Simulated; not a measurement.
# One crystal, many levels of theory: HfS2/HfS2 (1T bilayer)

What gap does each level of theory give for HfS2/HfS2 (1T bilayer), and in what time?

Calculated with an electronic-structure code; density functionals, hybrids and G0W0, plane waves, PAW.

Report form: the programs' logs are mostly left out.

### Step 1. The structure

The cell holds 6 atoms: 2 Hf and 4 S. Its edges and angles: a = 3.569 Å, b = 3.569 Å, c = 41.200 Å, α = 90.0°, β = 90.0°, γ = 120.0°. Regions: layer 1 (HfS2), 3 atoms (1 Hf and 2 S); layer 2 (HfS2), 3 atoms (1 Hf and 2 S). Vacuum lies along c.

The structure was relaxed with PBEsol-D3(BJ). At the settings of the band run the largest force is still 0.07 eV/Å. The runs that relaxed it are not among those shown. Spin-orbit coupling is left out unless a step names it. The Coulomb interaction is cut off across the vacuum.

The logs state that the PAW files were generated under PBE.

### Step 2. PBEsol on the 6×6×1 mesh

Levels along a band path and on the mesh show where this functional puts the band edges.

This step: DFT, PBEsol, plane waves, PAW; PAW set soft_1.

input.yaml

```yaml
crystal:
  lattice:
    - [3.5688678233, 0.0, 0.0]
    - [-1.7844339116, 3.0907301977, 0.0]
    - [0.0, 0.0, 41.2]
  atoms:
    - { symbol: Hf, position: [0.0, 0.0, 0.4258347697] }
    - { symbol: S, position: [0.3333333333, 0.6666666667, 0.4609932661] }
    - { symbol: S, position: [0.6666666667, 0.3333333333, 0.3905343352] }
    - { symbol: Hf, position: [0.6666666667, 0.3333333333, 0.5741652303] }
    - { symbol: S, position: [0.0, 0.0, 0.6094656648] }
    - { symbol: S, position: [0.3333333333, 0.6666666667, 0.5390067339] }
  periodic: [true, true, false]
kpoints:
  mp_grid: { grid: [6, 6, 1] }
  band_path:
    path:
      - [0, 0, 0]
      - [0.5, 0, 0]
      - [0.3333333333333, 0.3333333333333, 0]
      - [0, 0, 0]
    npoints: 10
hamiltonian:
  xc: pbesol
  pseudopotentials: { kind: paw, paw: { folder: soft_1 }, xc_functional: pbe }
scf:
  occupations: { method: fermi_dirac, width: 0.02 }
  n_extra_bands: 6
output:
  eigenvalues: true
  forces: true
  stress: true
  write_density: true
  write_potential: true
  elf: true
  volumetric_format: npy
```

On the command line:

```console
$ dft run input.yaml --threads 8 --pin off --max-ram 17510MiB --backend cpu --events-out ev --progress --plain --runs-dir out
```

The job ended after 5 s (8 threads of Arm Neoverse V1, shared host; peak memory 1.2 GiB; 36 s of CPU time).

Numbers from this step:

* filled bands: 38
* gap: 0.8666 eV
* valence top at: Γ
* conduction bottom at: M
* least direct gap: 1.738 eV
* cell height: 41.2 Å
* thickness between outer atoms: 9.020 Å
* ionisation potential (top face): 6.221 eV
* electron affinity (top face): 5.354 eV

Over mesh and path the gap is 0.867 eV, from k = Γ to k = (0.500, 0.000, 0.000). The least direct gap found is 1.738 eV, at k = (0.250, 0.000, 0.000). The program's warnings for this run: xc potential rough in thin density.

### Step 3. PBEsol+SOC on the 6×6×1 mesh

This run has two-component orbitals with spin-orbit coupling.

This step: DFT, PBEsol with spin-orbit coupling, plane waves, PAW; PAW set soft_1.

Edit input.yaml of step 2 so:

```diff
@@ -17,13 +17,16 @@
     path:
-      - [0, 0, 0]
-      - [0.5, 0, 0]
-      - [0.3333333333333, 0.3333333333333, 0]
-      - [0, 0, 0]
-    npoints: 10
+      - [0.0, 0.0, 0.0]
+      - [0.5, 0.0, 0.0]
+      - [0.3333333333, 0.3333333333, 0.0]
+      - [0.25, 0.0, 0.0]
+    npoints: 1
 hamiltonian:
   xc: pbesol
-  pseudopotentials: { kind: paw, paw: { folder: soft_1 }, xc_functional: pbe }
+  pseudopotentials: { kind: paw_fr, paw: { folder: soft_1 }, xc_functional: pbe }
 scf:
   occupations: { method: fermi_dirac, width: 0.02 }
-  n_extra_bands: 6
+  n_extra_bands: 12
+magnetization:
+  noncollinear: true
+  spin_orbit: true
 output:
@@ -32,5 +35 @@
   stress: true
-  write_density: true
-  write_potential: true
-  elf: true
-  volumetric_format: npy
```

The job ended after 26 s (8 threads; peak memory 3.2 GiB; 3.1 min of CPU time).

This step gave:

- gap: 0.8039 eV
- valence top at: Γ
- conduction bottom at: M
- least direct gap: 1.739 eV
- cell height: 41.2 Å
- thickness between outer atoms: 9.020 Å
- ionisation potential (top face): 6.151 eV
- electron affinity (top face): 5.348 eV

Over mesh and listed points the gap is 0.804 eV, from k = Γ to k = (0.500, 0.000, 0.000). The least direct gap found is 1.739 eV, at k = (0.250, 0.000, 0.000). PBEsol+SOC against PBEsol: 0.804 − 0.867 = −0.063 eV, with the same mesh, set of files (read in its fully relativistic form for the spin-orbit run) and cutoff, and both edges at the same k points. The spin-orbit run sees mesh and listed points alone, so its gap is an upper bound: the coupling can move an edge off these points, and the change over the zone, its sign included where it is small, is not known.

### Step 4. HSE06 on the 6×6×1 mesh

HSE06 mixes in a quarter of exact exchange at short range.

This step: DFT, HSE06, plane waves, PAW; PAW set soft_1.

input.yaml, the sections that differ from step 3:

```yaml
hamiltonian:
  xc: hse06
  pseudopotentials: { kind: paw, paw: { folder: soft_1 } }
scf:
  occupations: { method: fixed }
  n_extra_bands: 6
output:
  eigenvalues: true
  write_density: true
  write_potential: true
  elf: true
  volumetric_format: npy
# crystal, kpoints: as in step 3
# magnetization: removed
```

Wall time 95 s (8 threads); peak memory 7.3 GiB; 11 min of CPU time.

This step gave:

```yaml
gap: 1.777 eV
valence_top_at: Γ
conduction_bottom_at: M
least_direct_gap: 2.723 eV
ionisation_potential_top_face: 6.869 eV
electron_affinity_top_face: 5.091 eV
exact_exchange_fraction: 0.25
```

Over mesh and listed points the gap is 1.777 eV, from k = Γ to k = (0.500, 0.000, 0.000). The least direct gap found is 2.723 eV, at k = (0.250, 0.000, 0.000). HSE06 against PBEsol: 1.777 − 0.867 = +0.910 eV, with the same mesh, files and cutoff, and both edges at the same k points. The program's warnings for this run: xc potential rough in thin density.

### Step 5. G0W0@PBEsol, 6×6×1 mesh, 670 empty bands, screening to 75 eV, PAW set soft_1 files

G0W0 replaces the xc potential by a self-energy built once from the orbitals of the start. Levels are corrected in the window of bands that the input names, at points of the mesh.

This step: G0W0 on PBEsol, plane waves, PAW; PAW set soft_1.

input.yaml

```yaml
crystal:
  lattice:
    - [3.5688678233, 0.0, 0.0]
    - [-1.7844339116, 3.0907301977, 0.0]
    - [0.0, 0.0, 41.2]
  atoms:
    - { symbol: Hf, position: [0.0, 0.0, 0.4258347697] }
    - { symbol: S, position: [0.3333333333, 0.6666666667, 0.4609932661] }
    - { symbol: S, position: [0.6666666667, 0.3333333333, 0.3905343352] }
    - { symbol: Hf, position: [0.6666666667, 0.3333333333, 0.5741652303] }
    - { symbol: S, position: [0.0, 0.0, 0.6094656648] }
    - { symbol: S, position: [0.3333333333, 0.6666666667, 0.5390067339] }
  periodic: [true, true, false]
kpoints:
  mp_grid: { grid: [6, 6, 1] }
hamiltonian:
  xc: pbesol
  pseudopotentials: { kind: paw, paw: { folder: soft_1 }, xc_functional: pbe }
scf:
  occupations: { method: fixed }
  convergence: { dr2_threshold: 1.0e-10 }
gw:
  n_empty_bands: 670
  ecut_chi: 75.0
  qp_bands: [v2, c2]
  qp_kpoints: band_edges
  screening: { model: contour_deformation }
```

The job ended after 5.7 min (8 threads; peak memory 9 GiB).

Numbers from this step:

| Property | Result |
| --- | --- |
| bands summed | 708 |
| plane waves in the screening matrix | 713 |
| G0W0 gap over the corrected points | 1.876 eV |
| k of the valence top | 0, 0, 0 |
| k of the conduction bottom | 0, -0.5, 0 |
| starting gap on the mesh | 0.8666 eV |
| Z at the valence top | 0.7307 |
| Z at the conduction bottom | 0.7421 |
| least direct G0W0 gap over the corrected points | 2.896 eV |

Over 5 of 7 irreducible mesh points the G0W0 gap is 1.876 eV, from k = Γ to k = (0.000, -0.500, 0.000). The PBEsol gap of this run on the mesh is 0.867 eV. The two states that bound the G0W0 gap lie that far apart at the start, so the correction of the gap is 1.876 − 0.867 = +1.009 eV.

### Step 6. The ladder

Each gap is the least one over the points named; times are wall times on shared hosts, not benchmarks. A G0W0 time includes the run's own self-consistent start. Runs with listed points see these and the mesh alone, so an edge that moves elsewhere is missed. Rows marked * are further runs, not shown as steps, whose inputs differ from the G0W0 step on the same start in the columns given; solver thresholds can differ too. Symmetry makes (0.500, 0.000, 0.000) and (0.000, -0.500, 0.000) one point.

| level | mesh | files, cutoff | bands summed, screening | points | gap (eV) | valence top | conduction bottom | least direct gap (eV) | time |
| --- | --- | --- | --- | --- | --- | --- | --- | --- | --- |
| PBEsol | 6×6×1 | soft_1 PAW, 420 eV | - | mesh and path | 0.867 | Γ | (0.500, 0.000, 0.000) | 1.738 | 5 s |
| PBEsol+SOC | 6×6×1 | soft_1 PAW, 420 eV | - | mesh and listed points | 0.804 | Γ | (0.500, 0.000, 0.000) | 1.739 | 26 s |
| HSE06 | 6×6×1 | soft_1 PAW, 420 eV | - | mesh and listed points | 1.777 | Γ | (0.500, 0.000, 0.000) | 2.723 | 95 s |
| G0W0@PBEsol* | 6×6×1 | soft_1 PAW, 420 eV | 308, 41 eV | 5 of 7 irreducible mesh points | 1.795 | Γ | (0.000, -0.500, 0.000) | 2.855 | 70 s |
| G0W0@PBEsol | 6×6×1 | soft_1 PAW, 420 eV | 708, 75 eV | 5 of 7 irreducible mesh points | 1.876 | Γ | (0.000, -0.500, 0.000) | 2.896 | 5.7 min |

### Step 7. Summary of results

| Item | Value |
| --- | --- |
| PBEsol, over mesh and path | 0.867 eV |
| PBEsol+SOC, over mesh and listed points | 0.804 eV |
| HSE06, over mesh and listed points | 1.777 eV |
| G0W0@PBEsol (708 bands, 6×6×1), over 5 of 7 irreducible mesh points | 1.876 eV |
| known limits | finite bands, screening cutoff and k mesh; no spin-orbit coupling in G0W0 |

The rows run from 0.804 eV (PBEsol+SOC) to 1.876 eV (G0W0@PBEsol (708 bands, 6×6×1)). They differ in bands and screening cutoff of G0W0 and the points over which the gap was sought as well as in level, so only pairs that share these are like for like. PBEsol+SOC against PBEsol: 0.804 − 0.867 = −0.063 eV, with the same mesh, set of files (read in its fully relativistic form for the spin-orbit run) and cutoff, and both edges at the same k points. The spin-orbit run sees mesh and listed points alone, so its gap is an upper bound: the coupling can move an edge off these points, and the change over the zone, its sign included where it is small, is not known. HSE06 against PBEsol: 1.777 − 0.867 = +0.910 eV, with the same mesh, files and cutoff, and both edges at the same k points. G0W0@PBEsol (708 bands, 6×6×1) moves the gap of its own start on the mesh by 1.876 − 0.867 = +1.009 eV, between the same two levels. Both edges that PBEsol shows over mesh and path lie at k points where levels were corrected. Levels at other points were not corrected, so a lower G0W0 gap elsewhere in the zone is not ruled out. What spin-orbit coupling does to the G0W0 levels was not computed, so no sum with the G0W0 gap is formed. For G0W0@PBEsol: from 308 bands and 41 eV to 708 bands and 75 eV the gap moves by 1.876 − 1.795 = +0.081 eV; bands and screening cutoff rise together, so their parts are not told apart. Two runs can't test a law of convergence, so the limit is not known. The G0W0 runs are scalar-relativistic. No pair of G0W0 runs that differ in the mesh alone is shown (6×6×1 is a supercell whose nearest images lie 21 Å apart), so the error from the mesh is not known here. G0W0 is shown with one set of atomic data (soft_1 PAW), so the error from the files is not known here.

[Paths, hosts, dates, memory and timing lines, banners, echoed tables and standing remarks are left out of the program output.]

[Logs are printed without paths, hosts, clocks, repeated set-up lines and the standing remarks that a program may print on its own settings, such as how far it seeks lower states.]

[Runs of the session that timed out or met a known fault of the program may be left out.]

[Cells called generated may have been cut or substituted from an entry of the Crystallography Open Database or the Materials Project.]

[Hosts, paths, dates, database ids (printed as entryN), source tags and the programs' standing remarks are cut or masked in the printed files.]
